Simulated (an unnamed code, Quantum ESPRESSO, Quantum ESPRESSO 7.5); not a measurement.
**Band edges of Zr2CF2 MXene, 1 layer under strain**

Wanted: deformation of the bands of Zr2CF2 MXene, 1 layer, driven from Python.

Method: plane-wave DFT, PBE, GBRV ultrasoft pseudopotentials (geometry by the unnamed code with PAW datasets; geometry under PBE), in Quantum ESPRESSO 7.5.

### Step 1. Set-up

The cell holds 5 atoms: 2 F, 2 Zr and 1 C. Its edges and angles: a = 3.289 Å, b = 3.289 Å, c = 19.591 Å, α = 90.0°, β = 90.0°, γ = 120.0°. It derives from Zr2CF2. Vacuum lies along c.

### Step 2. Relaxation with the unnamed code

A relaxation in the unnamed code fixes the structure of this slab for the runs on it.

Contents of input.yaml:

```yaml
crystal:
  lattice:
    - [3.289, 0.0, 0.0]
    - [-1.6445, 2.848357553, 0.0]
    - [0.0, 0.0, 19.5906824036]
  atoms:
    - { symbol: F, position: [0.3333333333, 0.6666666667, 0.3828350563] }
    - { symbol: Zr, position: [0.6666666667, 0.3333333333, 0.4337566836] }
    - { symbol: C, position: [0.0, 0.0, 0.5] }
    - { symbol: Zr, position: [0.3333333333, 0.6666666667, 0.5662433164] }
    - { symbol: F, position: [0.6666666667, 0.3333333333, 0.6171649437] }
kpoints:
  mp_grid: { grid: [12, 12, 1] }
hamiltonian:
  xc: pbe
scf:
  occupations: { method: fermi_dirac, width: 0.05 }
  convergence: { dr2_threshold: 1.0e-08 }
efield:
  axis: 3
  dipole_correction: true
  ramp_position: 0.97
  ramp_width: 0.04
relax:
  f_tol: 0.01
  cell: { fix: [c, alpha, beta] }
output:
  write_potential: true
  write_density: true
  volumetric_format: npy
```

Run with:

```sh
> dft run input.yaml --threads 2 --pin off --max-ram 4096MiB --backend cpu --events-out ev --progress --plain --runs-dir out
```

Numbers of over 12 decimals in the logs are rounded to 6 here.

Output:

```text
Warning: relax.cell: scf.convergence.dr2_threshold = 1e-8 eV is looser than the 5e-10 eV advised for a relaxation that steers and ends on the stress (1e-10 eV for each atom of the cell: 5). What an SCF threshold leaves in a stress goes as its square root, and in the free energy as the threshold itself, and one threshold admits the most on a small cell: [figures from the program's tests cut] Set scf.convergence.dr2_threshold to 5e-10 eV or tighter. The threshold is an SCF's pass mark: one that does not reach it within its budget of iterations ends unconverged, or closes short of it on a stop that the run arms, and scf.convergence.dr2_threshold's page says what that costs each kind of run
Engine: dft, aarch64-unknown-linux-gnu
Pseudopotentials: kind: paw
Pseudopotential: F, paw, valence charge 7, recommended cutoff 420 eV (normal), F.paw
Pseudopotential: Zr, paw, valence charge 12, recommended cutoff 420 eV (normal), Zr.paw
Pseudopotential: C, paw, valence charge 4, recommended cutoff 420 eV (normal), C.paw
Functional definition: PBE
  parameter kappa = 0.804
  parameter beta = 0.066725
  exchange = pbe_x(kappa = kappa, mu = beta*pi^2/3)
  correlation = pbe_c(beta = beta)
Crystal: 5 atoms, lattice volume = 183.530 Å³
Basis set: ecut = 420 eV, 3665 PW (Γ), exchange–correlation on 48×48×270 points (8 copies of the dense FFT grid, shifted against one another)
Bands: 26, of which v1, the nominal top of the filled ones, is band 21 counted from 1 (20 counted from 0)
Symmetry: 6 space group operations
k-points: 19 of 144 (time reversal used)
Non-local potential: F, projectors of the file, l = 0: 2, l = 1: 2, l = 2: 1
Non-local potential: Zr, projectors of the file, l = 0: 3, l = 1: 2, l = 2: 2, l = 3: 2
Non-local potential: C, projectors of the file, l = 0: 2, l = 1: 2, l = 2: 1
PAW form: soft (Blöchl's): semilocal exchange-correlation on the pseudo side does not see the compensation charge
PAW one-centre angular grid: F, 110 points (default); XC on 64 Gauss nodes
PAW one-centre angular grid: Zr, 590 points (default); XC on 64 Gauss nodes
PAW one-centre angular grid: C, 110 points (default); XC on 64 Gauss nodes
Initial density: superposition of atomic densities (neutral atoms: chi_scale 0, normalization atom), corrected by the library's trained network
Initial wavefunctions: pseudopotential atomic-orbital guess
Functional: x = pbe(κ = 0.804, μ = 0.219515), c = pbe(β = 0.066725)
SCF iter   1: F=—  HF=-10239.899317 eV  |F-HF|=—  |Δ(HF+E_count)|=         —  Δρ=4.24e-3  dr2=5.79e-2  ethr=1.77e-3  p=-0.001 e·Å  D=-8.79e-4 V/Å  ΔV_dip=0.02 eV  dr2_dipole=9.31e-6  V_vac-E_F(+/−)=2.17/2.15 eV  ⟨swp⟩=6.1  Hψ=2397  notcnv=0
efield: sawtooth ramp at fractional position 0.9700 (set: `efield.ramp_position`, or a place that a band, a saddle search or an elastic batch's reference lends), width 0.0400; the density the first Hamiltonian is built on has a dipole p = -0.001 e·Å; the dipole correction subtracts the counter field D = -8.79e-4 V/Å, which shifts the + side's vacuum level by +0.02 eV against the − side's; the planar-averaged density in the ramp window peaks in size at 7.2e-5 e/Å³
preconditioner: auto → LDOS  [metal: Δε(μ)=0.103 eV  Ē_g=8.891 eV  σ=0.050 eV  W_gap=0.46  n_scr=12 (ndim 8)  ℏωp=12.9 eV  f_vac=0.638  D(μ)=1.17/eV (n_scr^D=6)  β→1.0]
SCF iter   2: F=—  HF=-10239.901585 eV  |F-HF|=—  |Δ(HF+E_count)|=   2.27e-3  Δρ=4.78e-3  dr2=3.50e-2  ethr=1.38e-4  p=0.000 e·Å  D=3.19e-4 V/Å  ΔV_dip=-0.01 eV  dr2_dipole=4.92e-6  V_vac-E_F(+/−)=1.31/1.31 eV  ⟨swp⟩=4.1  Hψ=1353  notcnv=0  defer=4
SCF iter   3: F=—  HF=-10239.891343 eV  |F-HF|=—  |Δ(HF+E_count)|=   1.02e-2  Δρ=1.16e-3  dr2=2.02e-3  ethr=8.33e-5  p=-0.000 e·Å  D=-1.60e-4 V/Å  ΔV_dip=0.00 eV  dr2_dipole=3.70e-7  V_vac-E_F(+/−)=1.59/1.58 eV  ⟨swp⟩=2.6  Hψ=949  notcnv=0  defer=4
SCF iter   4: F=—  HF=-10239.890837 eV  |F-HF|=—  |Δ(HF+E_count)|=   5.06e-4  Δρ=1.63e-4  dr2=9.52e-5  ethr=4.82e-6  p=-0.000 e·Å  D=-2.21e-5 V/Å  ΔV_dip=0.00 eV  dr2_dipole=4.76e-9  V_vac-E_F(+/−)=1.52/1.52 eV  ⟨swp⟩=2.0  Hψ=771  notcnv=0  defer=4
SCF iter   5: F=—  HF=-10239.890819 eV  |F-HF|=—  |Δ(HF+E_count)|=   1.88e-5  Δρ=7.92e-5  dr2=1.71e-5  ethr=2.27e-7  p=-0.000 e·Å  D=-4.45e-6 V/Å  ΔV_dip=0.00 eV  dr2_dipole=2.43e-10  V_vac-E_F(+/−)=1.50/1.50 eV  ⟨swp⟩=2.2  Hψ=889  notcnv=0  defer=4
SCF iter   6: F=—  HF=-10239.890816 eV  |F-HF|=—  |Δ(HF+E_count)|=   2.43e-6  Δρ=2.22e-5  dr2=6.04e-7  ethr=4.06e-8  p=0.000 e·Å  D=7.99e-7 V/Å  ΔV_dip=-0.00 eV  dr2_dipole=4.16e-12  V_vac-E_F(+/−)=1.50/1.50 eV  ⟨swp⟩=2.0  Hψ=715  notcnv=0  defer=4
SCF iter   7: F=—  HF=-10239.890749 eV  |F-HF|=—  |Δ(HF+E_count)|=   6.70e-5  Δρ=6.32e-6  dr2=4.77e-8  ethr=1.44e-9  p=0.000 e·Å  D=2.57e-6 V/Å  ΔV_dip=-0.00 eV  dr2_dipole=7.73e-12  V_vac-E_F(+/−)=1.50/1.50 eV  ⟨swp⟩=2.2  Hψ=866  notcnv=0  defer=4
SCF iter   8: F=-10239.890749 eV  HF=-10239.890749 eV  |F-HF|=2.58e-9  |Δ(HF+E_count)|=   9.88e-8  Δρ=1.12e-6  dr2=1.63e-9  ethr=2.38e-11  p=0.000 e·Å  D=2.29e-6 V/Å  ΔV_dip=-0.00 eV  dr2_dipole=8.94e-13  V_vac-E_F(+/−)=1.50/1.50 eV  ⟨swp⟩=9.6  Hψ=3490  notcnv=0
SCF 1 converged in 8 iterations: F = -10239.890749 eV  dr2 = 1.63e-9
  greatest PAW one-centre occupation: 0.996 electrons in one spin orbital (limit 2), on the Zr atom at site 3 (counted from 0), in its partial waves of l = 0
relax step   1: F+E_penalty+E_count = -10239.89074936 eV  Δ(F+E_penalty+E_count) = +0.000e0 eV  max|allowed force component| = 4.135e0 eV/Å  Δτ_max = 0.0000 Å  P = +4.944 GPa  Ω = 183.530 Å³  fix = [c, alpha, beta]  reactions: c +3.827 GPa  (8 SCF iters, accepted)
Crystal: 5 atoms, lattice volume = 184.230 Å³
Basis set: ecut = 420 eV, 3689 PW (Γ), exchange–correlation on 48×48×270 points (8 copies of the dense FFT grid, shifted against one another)
Initial density: handed on by an earlier stage of this run
Initial wavefunctions: those handed on with the density
iter 1 solved again at ethr=1.74e-3 eV; its pass at ethr=3.10e-3 eV (dr2=7.30e-1 eV) is discarded
SCF iter   1: F=—  HF=-10241.249551 eV  |F-HF|=—  |Δ(HF+E_count)|=         —  Δρ=1.48e-2  dr2=7.41e-1  ethr=1.74e-3  p=0.000 e·Å  D=4.84e-7 V/Å  ΔV_dip=-0.00 eV  dr2_dipole=6.65e-11  V_vac-E_F(+/−)=2.19/2.19 eV  ⟨swp⟩=1.1  Hψ=3090  notcnv=0
[...]
SCF iter   9: F=-10240.989391 eV  HF=-10240.989391 eV  |F-HF|=9.12e-9  |Δ(HF+E_count)|=   5.66e-8  Δρ=8.85e-7  dr2=1.32e-9  ethr=2.38e-11  p=0.000 e·Å  D=1.65e-6 V/Å  ΔV_dip=-0.00 eV  dr2_dipole=1.36e-13  V_vac-E_F(+/−)=4.29/4.29 eV  ⟨swp⟩=9.2  Hψ=3434  notcnv=0
SCF 3 converged in 9 iterations: F = -10240.989391 eV  dr2 = 1.32e-9
relax step   3: F+E_penalty+E_count = -10240.98939063 eV  Δ(F+E_penalty+E_count) = -2.246e-2 eV  max|allowed force component| = 3.797e-1 eV/Å  Δτ_max = 0.1948 Å  P = -0.230 GPa  Ω = 178.213 Å³  energy of the carried Pulay correction = +5.069e-3 eV  fix = [c, alpha, beta]  reactions: c -2.679 GPa  (9 SCF iters, accepted)
[...]
relax step   4: F+E_penalty+E_count = -10241.07798916 eV  Δ(F+E_penalty+E_count) = -8.860e-2 eV  max|allowed force component| = 2.885e-1 eV/Å  Δτ_max = 0.1131 Å  P = +0.007 GPa  Ω = 184.142 Å³  energy of the carried Pulay correction = -5.734e-4 eV  fix = [c, alpha, beta]  reactions: c -0.377 GPa  (8 SCF iters, accepted)
[...]
relax step   5: F+E_penalty+E_count = -10241.08021761 eV  Δ(F+E_penalty+E_count) = -2.228e-3 eV  max|allowed force component| = 6.411e-2 eV/Å  Δτ_max = 0.0157 Å  P = -0.063 GPa  Ω = 185.511 Å³  energy of the carried Pulay correction = -1.851e-3 eV  fix = [c, alpha, beta]  reactions: c +0.028 GPa  (6 SCF iters, accepted)
[...]
relax step   6: F+E_penalty+E_count = -10241.08084583 eV  Δ(F+E_penalty+E_count) = -6.282e-4 eV  max|allowed force component| = 5.646e-4 eV/Å  Δτ_max = 0.0030 Å  P = -0.014 GPa  Ω = 185.147 Å³  energy of the carried Pulay correction = -1.512e-3 eV  fix = [c, alpha, beta]  reactions: c -0.027 GPa  (6 SCF iters, accepted)
Initial wavefunctions: pseudopotential atomic-orbital guess (no wavefunctions were taken with the density)
iter 1 solved again at ethr=5.27e-7 eV; its pass at ethr=3.10e-3 eV (dr2=2.21e-4 eV) is discarded
SCF iter   1: F=—  HF=-10241.082417 eV  |F-HF|=—  |Δ(HF+E_count)|=         —  Δρ=4.84e-5  dr2=5.38e-7  ethr=5.27e-7  p=0.000 e·Å  D=2.15e-7 V/Å  ΔV_dip=-0.00 eV  dr2_dipole=2.64e-13  V_vac-E_F(+/−)=3.98/3.98 eV  ⟨swp⟩=4.3  Hψ=3856  notcnv=0
efield: sawtooth ramp at fractional position 0.9700 (set: `efield.ramp_position`, or a place that a band, a saddle search or an elastic batch's reference lends), width 0.0400; the density the first Hamiltonian is built on has a dipole p = 0.000 e·Å; the dipole correction subtracts the counter field D = 2.15e-7 V/Å, which shifts the + side's vacuum level by -0.00 eV against the − side's; the planar-averaged density in the ramp window peaks in size at 6.0e-7 e/Å³
preconditioner: auto → LDOS  [metal: Δε(μ)=0.048 eV  Ē_g=8.224 eV  σ=0.050 eV  W_gap=0.23  n_scr=12 (ndim 8)  ℏωp=12.8 eV  f_vac=0.628  D(μ)=1.42/eV (n_scr^D=6)  β→1.0]
SCF iter   2: F=—  HF=-10241.082450 eV  |F-HF|=—  |Δ(HF+E_count)|=   3.32e-5  Δρ=2.05e-5  dr2=4.53e-7  ethr=1.28e-9  p=-0.000 e·Å  D=-4.50e-7 V/Å  ΔV_dip=0.00 eV  dr2_dipole=2.51e-13  V_vac-E_F(+/−)=3.98/3.98 eV  ⟨swp⟩=3.2  Hψ=1075  notcnv=0
SCF iter   3: F=—  HF=-10241.082449 eV  |F-HF|=—  |Δ(HF+E_count)|=   9.54e-7  Δρ=7.14e-6  dr2=5.45e-8  ethr=1.08e-9  p=0.000 e·Å  D=1.38e-7 V/Å  ΔV_dip=-0.00 eV  dr2_dipole=1.31e-15  V_vac-E_F(+/−)=3.98/3.98 eV  ⟨swp⟩=2.0  Hψ=741  notcnv=0
SCF iter   4: F=-10241.082450 eV  HF=-10241.082450 eV  |F-HF|=1.23e-7  |Δ(HF+E_count)|=   7.24e-7  Δρ=1.44e-6  dr2=1.89e-9  ethr=2.38e-11  p=0.000 e·Å  D=2.07e-7 V/Å  ΔV_dip=-0.00 eV  dr2_dipole=1.32e-13  V_vac-E_F(+/−)=3.98/3.98 eV  ⟨swp⟩=10.3  Hψ=4059  notcnv=0
SCF 7 converged in 4 iterations: F = -10241.082450 eV  dr2 = 1.89e-9
relax step   7: F+E_penalty+E_count = -10241.08245031 eV  Δ(F+E_penalty+E_count) = -1.604e-3 eV  max|allowed force component| = 8.579e-4 eV/Å  Δτ_max = 0.0000 Å  P = +0.015 GPa  Ω = 185.147 Å³  fix = [c, alpha, beta]  reactions: c +0.002 GPa  stress off target by 2.15e-2 GPa on what of the cell is left free  SCF on the basis re-selected at this cell (its energy is not comparable with the rows above)  (4 SCF iters)
basis re-selected at this cell: Δ(F+E_penalty+E_count) = -1.604e-3 eV, ΔP = +0.029 GPa vs the last step (what re-selecting the basis moved, of the pressure what is left beyond the Pulay correction that the steps carried, after the strain that the cell walked since its last selection, with what the two solves' SCF thresholds leave and, on support functions, any second-order correction that the steps lacked; it is no m [...]
WARN: The output density's exchange-correlation potential varies sharply where the density is thin. Do not read a vacuum level from v_tot or v_xc, or from such a field of the output density. On a cell that repeats whose density bears no net charge and no dipole along the vacuum's axis use v_es (v_loc + v_h of the components); under efield.dipole_correction with no amplitude use v_es + v_field, which holds any externa [...]
SCF converged after 4 iterations
Free energy (F): -10241.082450 eV
Harris-Foulkes:  -10241.082450 eV  (|F-HF|=1.23e-7)
Internal energy: -10241.070663 eV  (E = F + TS)
E sigma→0 (E₀):  -10241.076557 eV
Entropy (-TS):   -0.011788 eV (-2.358 meV/atom)
Fermi energy:    2.155312 eV
Dipole field:    D = 0.000001 V/Å  (p = 0.000001 e·Å, saw-weighted, corrected)
Work function:   Φ+ = 3.9825 eV   Φ− = 3.9825 eV
Levels:          The Fermi level and band energies are counted from a zero that moves with the ramp; work functions are not
--- Per-component energies (eV) ---
  E_band       = -669.569855
  E_kinetic    = 1172.154416
  E_local      = -27931.030273  (includes V_loc(G=0)·N_el)
  E_nonlocal   = 330.861367
  E_hartree    = 13353.035770
  E_xc         = -534.147782
  E_vxc        = -650.194327  (∫ρ·V_xc dr)
  E_paw        = -6406.820212  (= ΣΔE_a)
  E_vpaw       = -297.433728  (= ΣTr[D̂ρ^β])
  E_aug_tail   = 0.004130  (compensation charges beyond the density's cutoff)
  E_efield     = 0.000000  (sawtooth field / dipole correction)
  E_vefield    = -0.000006  (∫n·V_field dr)
  E_ewald      = 9774.871921
  E_smearing   = -0.011788  (= −TS)
  E_closure    = 0.000000  (closes the sum)
  Σ components = -10241.082450   (vs F -10241.082450, Δ=0.00e0)
--- Forces (eV/Å), atoms counted from 1 ---
  atom   1  F      0.00000000     0.00000000    -0.00081510
  atom   2  Zr     0.00000000     0.00000000     0.00085763
  atom   3  C     -0.00000000     0.00000000    -0.00000023
  atom   4  Zr    -0.00000000    -0.00000000    -0.00085788
  atom   5  F      0.00000000    -0.00000000     0.00081563
  max |Σ_I F_I| component: 5.35e-8 eV/Å
--- Stress (GPa, compression-positive) ---
        0.021531       0.000000       0.000000
        0.000000       0.021531       0.000000
        0.000000       0.000000       0.001529
  P = ⅓ Tr σ = 0.0149 GPa (0.149 kbar)
--- Band table (eV; the first three rows and the last of 19) ---
  k-point 0: bands = [... 17 lower, -2.1004, -0.9069, -0.9069, 2.3203, 2.3203, 2.6065, 4.0175, 4.3863, ... 1 higher]
  k-point 1: bands = [... 17 lower, -2.0311, -1.0938, -0.9230, 2.0747, 2.4659, 2.6662, 4.1719, 4.2955, ... 1 higher]
  k-point 2: bands = [... 17 lower, -1.8714, -1.4774, -0.9487, 1.5317, 2.8815, 2.8816, 4.1542, 4.2370, ... 1 higher]
  k-point 18: bands = [... 17 lower, -1.9211, -1.9211, -1.1993, 2.5716, 3.3537, 3.3537, 4.7670, 5.2179, ... 1 higher]
--- Relaxed structure (6 steps of the walk, 6 accepted, 1 SCFs on fresh bases) ---
  F+E_penalty+E_count = -10241.08245031 eV   max|allowed force component| = 8.579e-4 eV/Å   (the final SCF, on the basis selected at the relaxed cell)
  cell:  # Å, volume = 185.1466 Å³
    - [3.303450, 0.0, 0]
    - [-1.651725, 2.860872, 0]
    - [0, 0, 19.5906824036]
  atoms:
    - { symbol: F, position: [0.333333, 0.666667, 0.369180] }
    - { symbol: Zr, position: [0.666667, 0.333333, 0.437163] }
    - { symbol: C, position: [0, 0, 0.500000] }
    - { symbol: Zr, position: [0.333333, 0.666667, 0.562837] }
    - { symbol: F, position: [0.666667, 0.333333, 0.630820] }
```

It took 27 s on 2 threads of Arm Neoverse V2, shared host; peak memory 0.43 GiB.

The steps of the relaxation:

```tsv
step	energy less that of the first step (eV)	largest force component (eV/Å)	pressure (GPa)	volume (Å³)
1	0.0000	4.1348	4.94	183.53
2	-1.0762	1.5694	2.59	184.23
3	-1.0986	0.3797	-0.23	178.21
4	-1.1872	0.2885	0.01	184.14
5	-1.1895	0.0641	-0.06	185.51
6	-1.1901	0.0006	-0.01	185.15
7*	-1.1917	0.0009	0.01	185.15
```

Relaxation steps marked * repeat the geometry before them on a plane-wave basis chosen anew for their cell, so energy and pressure can jump there.

Forces are held to the 6 operations that the run works with; a distortion that breaks them can't arise in this run.

```tsv
cell as run	before	after	change
a (Å)	3.289	3.303	+0.4 %
b (Å)	3.289	3.303	+0.4 %
```

The atoms that moved most (Å, along periodic axes as changes of fractional coordinates times the final cell, across vacuum about the mean position):

```tsv
atom	dx	dy	dz	length
F1	0.000	0.000	-0.268	0.268
F5	0.000	0.000	0.268	0.268
Zr2	0.000	0.000	0.067	0.067
Zr4	0.000	0.000	-0.067	0.067
```

Final coordinates:

```xyz
5
Lattice="3.3034 0.0000 0.0000 -1.6517 2.8609 0.0000 0.0000 0.0000 19.5907" Properties=species:S:1:pos:R:3
F     0.0000    1.9072    7.2325
Zr    1.6517    0.9536    8.5643
C     0.0000    0.0000    9.7953
Zr    0.0000    1.9072   11.0264
F     1.6517    0.9536   12.3582
```

Read from the output:

| Quantity | Value |
| --- | --- |
| free energy | -10241.0825 eV |
| energy at zero smearing | -10241.0766 eV |
| smearing term TS | 0.01179 eV |
| Fermi energy | 2.155 eV |
| symmetry operations | 6 |
| work function of the upper face | 3.982 eV |
| work function of the lower face | 3.983 eV |
| dipole along the normal | 7.31e-7 e·Å |

(Continued in part 2 of 3.)

[Logs are printed without paths, hosts, clocks, repeated set-up lines and the standing remarks that a program may print on its own settings, such as how far it seeks lower states.]

[Hosts, paths, dates, database ids (printed as entryN), source tags and the programs' standing remarks are cut or masked in the printed files.]

[Maps of the electrostatic potential energy from the unnamed code leave out the sawtooth potential of an applied field or a dipole correction, so their vacuum need not be flat; planar profiles and work functions include it.]
